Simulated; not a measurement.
**One crystal, many levels of theory: InSe/InSe (GaSe type bilayer)**

What gap does each level of theory give for InSe/InSe (GaSe type bilayer), and in what time?

Program: an electronic-structure code. Level of theory: density functionals, hybrids and G0W0, plane waves, PAW. Results are calculated unless marked as measured.

**1. Set-up**

The cell holds 8 atoms: 4 In and 4 Se. Its edges and angles: a = 3.957 Å, b = 3.957 Å, c = 50.100 Å, α = 90.0°, β = 90.0°, γ = 120.0°. It derives from In1Se1. Regions: layer 1 (InSe), 4 atoms (2 In and 2 Se); layer 2 (InSe), 4 atoms (2 In and 2 Se). Vacuum lies along c.

The structure was relaxed with PBEsol-D3(BJ). At the settings of the band run the largest force is still 0.06 eV/Å. The runs that relaxed it are not among those shown. The Coulomb interaction is cut off across the vacuum.

The logs state that the PAW files were generated under PBE.

**2. PBEsol on the 6×6×1 mesh**

Levels along a band path and on the mesh show where this functional puts the band edges.

This step: DFT, PBEsol, plane waves, PAW; PAW set soft_1.

Contents of input.yaml:

```yaml
crystal:
  lattice:
    - [3.9571502013, 0.0, 0.0]
    - [-1.9785751006, 3.4269926009, 0.0]
    - [0.0, 0.0, 50.1]
  atoms:
    - { symbol: In, position: [0.3333333333, 0.6666666667, 0.446724869] }
    - { symbol: In, position: [0.3333333333, 0.6666666667, 0.3917908252] }
    - { symbol: Se, position: [0.6666666667, 0.3333333333, 0.472484368] }
    - { symbol: Se, position: [0.6666666667, 0.3333333333, 0.3659191446] }
    - { symbol: In, position: [0.6666666667, 0.3333333333, 0.6082105793] }
    - { symbol: In, position: [0.6666666667, 0.3333333333, 0.553272518] }
    - { symbol: Se, position: [0.0, 0.0, 0.6340808554] }
    - { symbol: Se, position: [0.0, 0.0, 0.5274798219] }
  periodic: [true, true, false]
kpoints:
  mp_grid: { grid: [6, 6, 1] }
  band_path:
    path:
      - [0, 0, 0]
      - [0.5, 0, 0]
      - [0.3333333333333, 0.3333333333333, 0]
      - [0, 0, 0]
    npoints: 10
hamiltonian:
  xc: pbesol
  pseudopotentials: { kind: paw, paw: { folder: soft_1 }, xc_functional: pbe }
scf:
  occupations: { method: fermi_dirac, width: 0.02 }
  n_extra_bands: 6
output:
  eigenvalues: true
  forces: true
  stress: true
  write_density: true
  write_potential: true
  elf: true
  volumetric_format: npy
```

On the command line:

```bash
> dft run input.yaml --threads 2 --pin off --max-ram 92160MiB --backend cuda --events-out ev --progress --plain --runs-dir out --devices 1 --max-vram 13GiB
```

Numbers of over 12 decimals in the logs are rounded to 6 here.

Log:

```text
scf.n_extra_bands = 6 over 58 filled bands (N_el = 116.0): the run solves 64 bands
GPUs: using 1 of 1 available (devices: 1).
Engine: dft, x86_64-unknown-linux-gnu
Pseudopotentials: kind: paw
Pseudopotential: In, paw, valence charge 13, recommended cutoff 420 eV (normal), soft_1/In.paw
Pseudopotential: Se, paw, valence charge 16, recommended cutoff 420 eV (normal), soft_1/Se.paw
Functional definition: PBEsol
  exchange = pbesol_x
  correlation = pbesol_c
device memory: the entry about to start is reckoned to put 4.8 GiB on a device that reports 56.8 GiB free (of which the cap on the GPU budget leaves the run 13.0 GiB)
GPU FFT provider: cuFFT
GPU libraries: cuBLAS 13.8.2, cuFFT 12.4.0, cuSOLVER 12.3.4
Crystal: 8 atoms, lattice volume = 679.412 Å³
Basis set: ecut = 420 eV, 13463 PW (Γ), exchange–correlation on 54×54×720 points (8 copies of the dense FFT grid, shifted against one another)
Bands: 64, of which v1, the nominal top of the filled ones, is band 58 counted from 1 (57 counted from 0)
Symmetry: 6 space group operations
Space group: P3m1 (ITA 156), of the structure as read, at distance tolerance 8.8e-5 Å
k-points: 7 of 36 (time reversal used)
Non-local potential: In, projectors of the file, l = 0: 2, l = 1: 2, l = 2: 2, l = 3: 1
Non-local potential: Se, projectors of the file, l = 0: 2, l = 1: 2, l = 2: 3, l = 3: 1
PAW form: soft (Blöchl's): semilocal exchange-correlation on the pseudo side does not see the compensation charge
PAW frozen core: In, regenerated for the run's functional, and the local potential with it (the file was generated under x = pbe(κ = 0.804, μ = 0.219515), c = pbe(β = 0.066725))
PAW frozen core: Se, regenerated for the run's functional, and the local potential with it (the file was generated under x = pbe(κ = 0.804, μ = 0.219515), c = pbe(β = 0.066725))
PAW one-centre angular grid: In, 590 points (default); XC on 64 Gauss nodes
PAW one-centre angular grid: Se, 590 points (default); XC on 64 Gauss nodes
Initial density: superposition of atomic densities (neutral atoms: chi_scale 0, normalization atom)
Initial wavefunctions: pseudopotential atomic-orbital guess
GPU buffer pool allocated for 262440 grid points (all kernels)
GPU transforms: local potential and band sums: pruned to the plane-wave sphere, on 25×27×360
Functional: x = pbesol(κ = 0.804, μ = 0.123457), c = pbesol(β = 0.046)
iter 1 solved again at ethr=2.93e-3 eV; its pass at ethr=3.10e-3 eV (dr2=3.40e0 eV) is discarded
SCF iter   1: F=—  HF=-43803.414127 eV  |F-HF|=—  |Δ(HF+E_count)|=         —  Δρ=1.68e-2  dr2=3.42e0  ethr=2.93e-3  ⟨swp⟩=1.0  Hψ=2778  notcnv=0
preconditioner: auto → Resta (q_TF=auto, 2.032 Å⁻¹)  ε∞=2.0  [insulator: Δε(μ)=1.318 eV  Ē_g=12.469 eV  σ=0.020 eV  W_gap=1.00  n_scr=110 (ndim 8)  ℏωp=12.4 eV  f_vac=0.661  D(μ)=0.00/eV (n_scr^D=0)  ε∞_Penn≈2.0  vacuum switching on, ρ_ref=1.1e-2 e/Å³]
SCF iter   2: F=—  HF=-43802.613074 eV  |F-HF|=—  |Δ(HF+E_count)|=   8.01e-1  Δρ=8.32e-3  dr2=7.37e-1  ethr=2.93e-3  ⟨swp⟩=4.9  Hψ=879  notcnv=0
SCF iter   3: F=—  HF=-43802.521891 eV  |F-HF|=—  |Δ(HF+E_count)|=   9.12e-2  Δρ=4.39e-3  dr2=1.90e-1  ethr=6.35e-4  ⟨swp⟩=3.9  Hψ=871  notcnv=0  defer=14
SCF iter   4: F=—  HF=-43802.498697 eV  |F-HF|=—  |Δ(HF+E_count)|=   2.32e-2  Δρ=1.21e-3  dr2=1.81e-2  ethr=1.64e-4  ⟨swp⟩=3.3  Hψ=722  notcnv=0  defer=14
SCF iter   5: F=—  HF=-43802.502399 eV  |F-HF|=—  |Δ(HF+E_count)|=   3.70e-3  Δρ=6.55e-4  dr2=4.23e-2  ethr=1.56e-5  ⟨swp⟩=3.4  Hψ=795  notcnv=0  defer=14
SCF iter   6: F=—  HF=-43802.498237 eV  |F-HF|=—  |Δ(HF+E_count)|=   4.16e-3  Δρ=1.94e-4  dr2=6.73e-4  ethr=1.56e-5  ⟨swp⟩=2.9  Hψ=599  notcnv=0  defer=13
SCF iter   7: F=—  HF=-43802.498545 eV  |F-HF|=—  |Δ(HF+E_count)|=   3.07e-4  Δρ=1.43e-4  dr2=1.82e-3  ethr=5.80e-7  ⟨swp⟩=3.3  Hψ=830  notcnv=0  defer=13
SCF iter   8: F=—  HF=-43802.498468 eV  |F-HF|=—  |Δ(HF+E_count)|=   7.70e-5  Δρ=6.53e-5  dr2=6.75e-5  ethr=5.80e-7  ⟨swp⟩=2.1  Hψ=592  notcnv=0  defer=14
SCF iter   9: F=—  HF=-43802.498696 eV  |F-HF|=—  |Δ(HF+E_count)|=   2.29e-4  Δρ=1.96e-5  dr2=5.18e-6  ethr=5.82e-8  ⟨swp⟩=2.7  Hψ=749  notcnv=0  defer=14
SCF iter  10: F=—  HF=-43802.498697 eV  |F-HF|=—  |Δ(HF+E_count)|=   9.44e-7  Δρ=7.94e-6  dr2=8.97e-7  ethr=4.46e-9  ⟨swp⟩=3.0  Hψ=837  notcnv=0  defer=14
SCF iter  11: F=—  HF=-43802.498697 eV  |F-HF|=—  |Δ(HF+E_count)|=   6.53e-8  Δρ=3.25e-6  dr2=3.44e-7  ethr=7.73e-10  ⟨swp⟩=2.9  Hψ=793  notcnv=0  defer=14
SCF iter  12: F=-43802.498697 eV  HF=-43802.498697 eV  |F-HF|=2.04e-8  |Δ(HF+E_count)|=   3.08e-8  Δρ=1.39e-6  dr2=3.38e-8  ethr=8.62e-11  ⟨swp⟩=21.0  Hψ=4589  notcnv=0
SCF 1 converged in 12 iterations: F = -43802.498697 eV  dr2 = 3.38e-8
[...]
device memory: the entry about to start is reckoned to put 3.4 GiB on a device that reports 59.6 GiB free (of which the cap on the GPU budget leaves the run 13.0 GiB)
NSCF: frozen V_eff on 31 k-points
SCF converged after 12 iterations
Free energy (F): -43802.498697 eV
Harris-Foulkes:  -43802.498697 eV  (|F-HF|=2.04e-8)
Internal energy: -43802.498697 eV  (E = F + TS)
E sigma→0 (E₀):  -43802.498697 eV
Fermi energy:    -5.037577 eV
--- Per-component energies (eV) ---
  E_band       = -3277.562461
  E_kinetic    = 1320.146430
  E_local      = -662066.383730  (includes V_loc(G=0)·N_el)
  E_nonlocal   = -96.646855
  E_hartree    = 330076.195453
  E_xc         = -904.812335
  E_vxc        = -719.485448  (∫ρ·V_xc dr)
  E_paw        = -24898.024565  (= ΣΔE_a)
  E_vpaw       = -1867.575043  (= ΣTr[D̂ρ^β])
  E_aug_tail   = -0.000910  (compensation charges beyond the density's cutoff)
  E_ewald      = 312762.050394
  E_core_change = 4.977421  (= ΣΔE_core)
  E_smearing   = -0.000000  (= −TS)
  E_closure    = -0.000000  (closes the sum)
  Σ components = -43802.498697   (vs F -43802.498697, Δ=0.00e0)
--- Forces (eV/Å), atoms counted from 1 ---
  atom   1  In    -0.00000000    -0.00000000    -0.03057810
  atom   2  In    -0.00000000    -0.00000000    -0.05246369
  atom   3  Se     0.00000000    -0.00000000    -0.00440219
  atom   4  Se    -0.00000000    -0.00000000    -0.06278817
  atom   5  In    -0.00000000    -0.00000000     0.05280473
  atom   6  In    -0.00000000     0.00000000     0.03324175
  atom   7  Se     0.00000000     0.00000000     0.06285733
  atom   8  Se    -0.00000000     0.00000000     0.00133289
  max |Σ_I F_I| component: 4.56e-6 eV/Å
--- 2D stress c σ (N/m, compression-positive) ---
        2.422399       0.000000       0.000000
        0.000000       2.422399       0.000000
        0.000000       0.000000       0.000000
  P = ½ c Tr σ = 2.4224 N/m
--- Band table (eV; the first three rows and the last of 7) ---
  k-point 0: bands = [... 54 lower, -6.3407, -6.2690, -6.2690, -5.6995, -4.4682, -3.6735, -3.0620, -2.9438, ... 2 higher]
  k-point 1: bands = [... 54 lower, -6.6504, -6.5259, -6.2197, -5.6430, -3.3846, -3.1226, -2.4537, -2.3440, ... 2 higher]
  k-point 2: bands = [... 54 lower, -7.1688, -6.9996, -6.4937, -6.2923, -3.7211, -3.4769, -3.2798, -3.0240, ... 2 higher]
  k-point 6: bands = [... 54 lower, -7.4943, -7.3386, -7.1525, -6.9216, -3.6496, -3.5264, -2.7707, -2.7267, ... 2 higher]
```

The job ended after 13 s (1 × NVIDIA H100 80GB HBM3 (shared by 6 runs) with 2 threads of AMD EPYC 7R13 (Zen 3), shared host; peak memory 1.3 GiB).

This step gave:

```
filled bands                    : 58
gap                             : 1.125 eV
valence top at                  : k = (0.067, 0.067, 0.000)
conduction bottom at            : Γ
least direct gap                : 1.231 eV
cell height                     : 50.10 Å
thickness between outer atoms   : 13.43 Å
ionisation potential (top face) : 5.586 eV
electron affinity (top face)    : 4.461 eV
```

Over mesh and path the gap is 1.125 eV, from k = (0.067, 0.067, 0.000) to k = Γ. The least direct gap found is 1.231 eV, at k = Γ. On the 6×6×1 mesh alone the same run gives 1.175 eV, so that mesh misses an edge of PBEsol: 1.175 − 1.125 = +0.050 eV.

**3. PBEsol+SOC on the 6×6×1 mesh**

This run has two-component orbitals with spin-orbit coupling.

This step: DFT, PBEsol with spin-orbit coupling, plane waves, PAW; PAW set soft_1.

Changes to input.yaml since step 2:

```diff
@@ -19,13 +19,16 @@
     path:
-      - [0, 0, 0]
-      - [0.5, 0, 0]
-      - [0.3333333333333, 0.3333333333333, 0]
-      - [0, 0, 0]
-    npoints: 10
+      - [0.0, 0.0, 0.0]
+      - [0.5, 0.0, 0.0]
+      - [0.3333333333, 0.3333333333, 0.0]
+      - [0.0666666667, 0.0666666667, 0.0]
+    npoints: 1
 hamiltonian:
   xc: pbesol
-  pseudopotentials: { kind: paw, paw: { folder: soft_1 }, xc_functional: pbe }
+  pseudopotentials: { kind: paw_fr, paw: { folder: soft_1 }, xc_functional: pbe }
 scf:
   occupations: { method: fermi_dirac, width: 0.02 }
-  n_extra_bands: 6
+  n_extra_bands: 12
+magnetization:
+  noncollinear: true
+  spin_orbit: true
 output:
@@ -34,5 +37 @@
   stress: true
-  write_density: true
-  write_potential: true
-  elf: true
-  volumetric_format: npy
```

Log:

```text
[...]
GPUs: using 1 of 1 available (devices: 1).
[...]
non-collinear run that drives no moment, with spin-orbit: no starting moment large enough to seed its density (crystal.atoms[].spin), no starting occupations that ask for one, no magnetisation constraint and no magnetic field, so the semilocal B_xc is pinned to zero
[...]
GPU FFT provider: cuFFT
GPU libraries: cuBLAS 13.8.2, cuFFT 12.4.0, cuSOLVER 12.3.4
Crystal: 8 atoms, lattice volume = 679.412 Å³
Basis set: ecut = 420 eV, 13463 PW (Γ), exchange–correlation on 54×54×720 points (8 copies of the dense FFT grid, shifted against one another)
Bands: 128, of which v1, the nominal top of the filled ones, is band 116 counted from 1 (115 counted from 0)
Symmetry: 6 space group operations + 6 with time reversal
[...]
k-points: 7 of 36 (time reversal used)
[...]
atom   4  Se    -0.00000000    -0.00000000    -0.05874310
  atom   5  In    -0.00000000    -0.00000000     0.04713914
  atom   6  In    -0.00000000    -0.00000000     0.03856311
  atom   7  Se     0.00000000     0.00000000     0.05862820
  atom   8  Se    -0.00000000     0.00000000     0.00585191
  max |Σ_I F_I| component: 4.64e-5 eV/Å
--- 2D stress c σ (N/m, compression-positive) ---
        2.366750       0.000000       0.000000
        0.000000       2.366750       0.000000
        0.000000       0.000000       0.000000
  P = ½ c Tr σ = 2.3668 N/m
--- Band table (eV; the first three rows and the last of 7) ---
  k-point 0: bands = [... 112 lower, -6.1185, -6.1185, -5.6508, -5.6508, -4.4584, -4.4584, -3.6673, -3.6673, ... 8 higher]
  k-point 1: bands = [... 112 lower, -6.1839, -6.1827, -5.6252, -5.6184, -3.3765, -3.3758, -3.1200, -3.1138, ... 8 higher]
  k-point 2: bands = [... 112 lower, -6.4782, -6.4670, -6.2775, -6.2692, -3.7222, -3.7155, -3.4731, -3.4691, ... 8 higher]
  k-point 6: bands = [... 112 lower, -7.1974, -7.1022, -6.9483, -6.8919, -3.6605, -3.6264, -3.5265, -3.5122, ... 8 higher]
[key lines of the parts left out:]
SCF converged after 12 iterations
Magnetization: |M| = 0.0000 μB,  M = (+0.0000, +0.0000, +0.0000) μB
Free energy (F): -43810.634666 eV
Fermi energy:    -5.021673 eV
```

Run time: 12 s. Hardware: 1 × NVIDIA H100 80GB HBM3 (shared by 6 runs) with 2 threads; peak memory 1.4 GiB.

Numbers from this step:

- gap: 1.105 eV
- valence top at: k = (0.067, 0.067, 0.000)
- conduction bottom at: Γ
- least direct gap: 1.192 eV
- cell height: 50.10 Å
- thickness between outer atoms: 13.43 Å
- ionisation potential (top face): 5.557 eV
- electron affinity (top face): 4.452 eV

Over mesh and listed points the gap is 1.105 eV, from k = (0.067, 0.067, 0.000) to k = Γ. The least direct gap found is 1.192 eV, at k = Γ. On the 6×6×1 mesh alone the same run gives 1.160 eV, so that mesh misses an edge of PBEsol+SOC: 1.160 − 1.105 = +0.055 eV. PBEsol+SOC against PBEsol: 1.105 − 1.125 = −0.020 eV, with the same mesh, set of files (read in its fully relativistic form for the spin-orbit run) and cutoff, and both edges at the same k points. The spin-orbit run sees mesh and listed points alone, so its gap is an upper bound: the coupling can move an edge off these points, the more so as this crystal has no centre of inversion, and the change over the zone, its sign included where it is small, is not known.

**4. HSE06 on the 6×6×1 mesh**

HSE06 mixes in a quarter of exact exchange at short range.

This step: DFT, HSE06, plane waves, PAW; PAW set soft_1.

Changes to input.yaml since step 3:

```diff
@@ -25,13 +25,8 @@
 hamiltonian:
-  xc: pbesol
-  pseudopotentials: { kind: paw_fr, paw: { folder: soft_1 }, xc_functional: pbe }
+  xc: hse06
+  pseudopotentials: { kind: paw, paw: { folder: soft_1 } }
 scf:
-  occupations: { method: fermi_dirac, width: 0.02 }
-  n_extra_bands: 12
-magnetization:
-  noncollinear: true
-  spin_orbit: true
+  occupations: { method: fixed }
+  n_extra_bands: 6
 output:
   eigenvalues: true
-  forces: true
-  stress: true
```

Log:

```text
[...]
GPUs: using 1 of 1 available (devices: 1).
[...]
davidson cushion auto → on  (no smearing: the cushion is to keep the highest requested band from converging to the state above it; pin scf.eigensolver.cushion to override)
[...]
GPU FFT provider: cuFFT
GPU libraries: cuBLAS 13.8.2, cuFFT 12.4.0, cuSOLVER 12.3.4
Crystal: 8 atoms, lattice volume = 679.412 Å³
Basis set: ecut = 420 eV, 13463 PW (Γ)
[...]
k-point 0: bands = [... 54 lower, -6.9340, -6.8601, -6.8601, -6.1409, -4.1125, -3.3480, -2.6375, -2.5236, ... 2 higher]
  k-point 1: bands = [... 54 lower, -7.2667, -7.1378, -6.7524, -6.1360, -3.0125, -2.7490, -2.0978, -1.9638, ... 2 higher]
  k-point 2: bands = [... 54 lower, -7.8287, -7.6512, -7.0321, -6.8234, -3.4919, -3.1789, -2.9558, -2.6492, ... 2 higher]
  k-point 6: bands = [... 54 lower, -8.1857, -8.0290, -7.7249, -7.5067, -3.4976, -3.3897, -2.3639, -2.3236, ... 2 higher]
  the weakly bound empty levels are not read free of the cell's end (exact_exchange)
[key lines of the parts left out:]
Free energy (F): -44294.045782 eV
Fermi energy:    -6.135984 eV
```

Run time: 1.8 min. Hardware: 1 × NVIDIA H100 80GB HBM3 (shared by 6 runs) with 2 threads; peak memory 2.5 GiB.

Numbers from this step:

| Item | Value |
| --- | --- |
| gap | 1.960 eV |
| valence top at | k = (0.067, 0.067, 0.000) |
| conduction bottom at | Γ |
| least direct gap | 2.028 eV |
| ionisation potential (top face) | 6.067 eV |
| electron affinity (top face) | 4.106 eV |
| exact-exchange fraction | 0.25 |

Over mesh and listed points the gap is 1.960 eV, from k = (0.067, 0.067, 0.000) to k = Γ. The least direct gap found is 2.028 eV, at k = Γ. On the 6×6×1 mesh alone the same run gives 2.024 eV, so that mesh misses an edge of HSE06: 2.024 − 1.960 = +0.064 eV. HSE06 against PBEsol: 1.960 − 1.125 = +0.835 eV, with the same mesh, files and cutoff, and both edges at the same k points.

[end of part 1 of 2]

[Paths, hosts, dates, memory and timing lines, banners, echoed tables and standing remarks are left out of the program output.]

[Logs are printed without paths, hosts, clocks, repeated set-up lines and the standing remarks that a program may print on its own settings, such as how far it seeks lower states.]

[Runs of the session that timed out or met a known fault of the program may be left out.]

[Cells called generated may have been cut or substituted from an entry of the Crystallography Open Database or the Materials Project.]

[Hosts, paths, dates, database ids (printed as entryN), source tags and the programs' standing remarks are cut or masked in the printed files.]
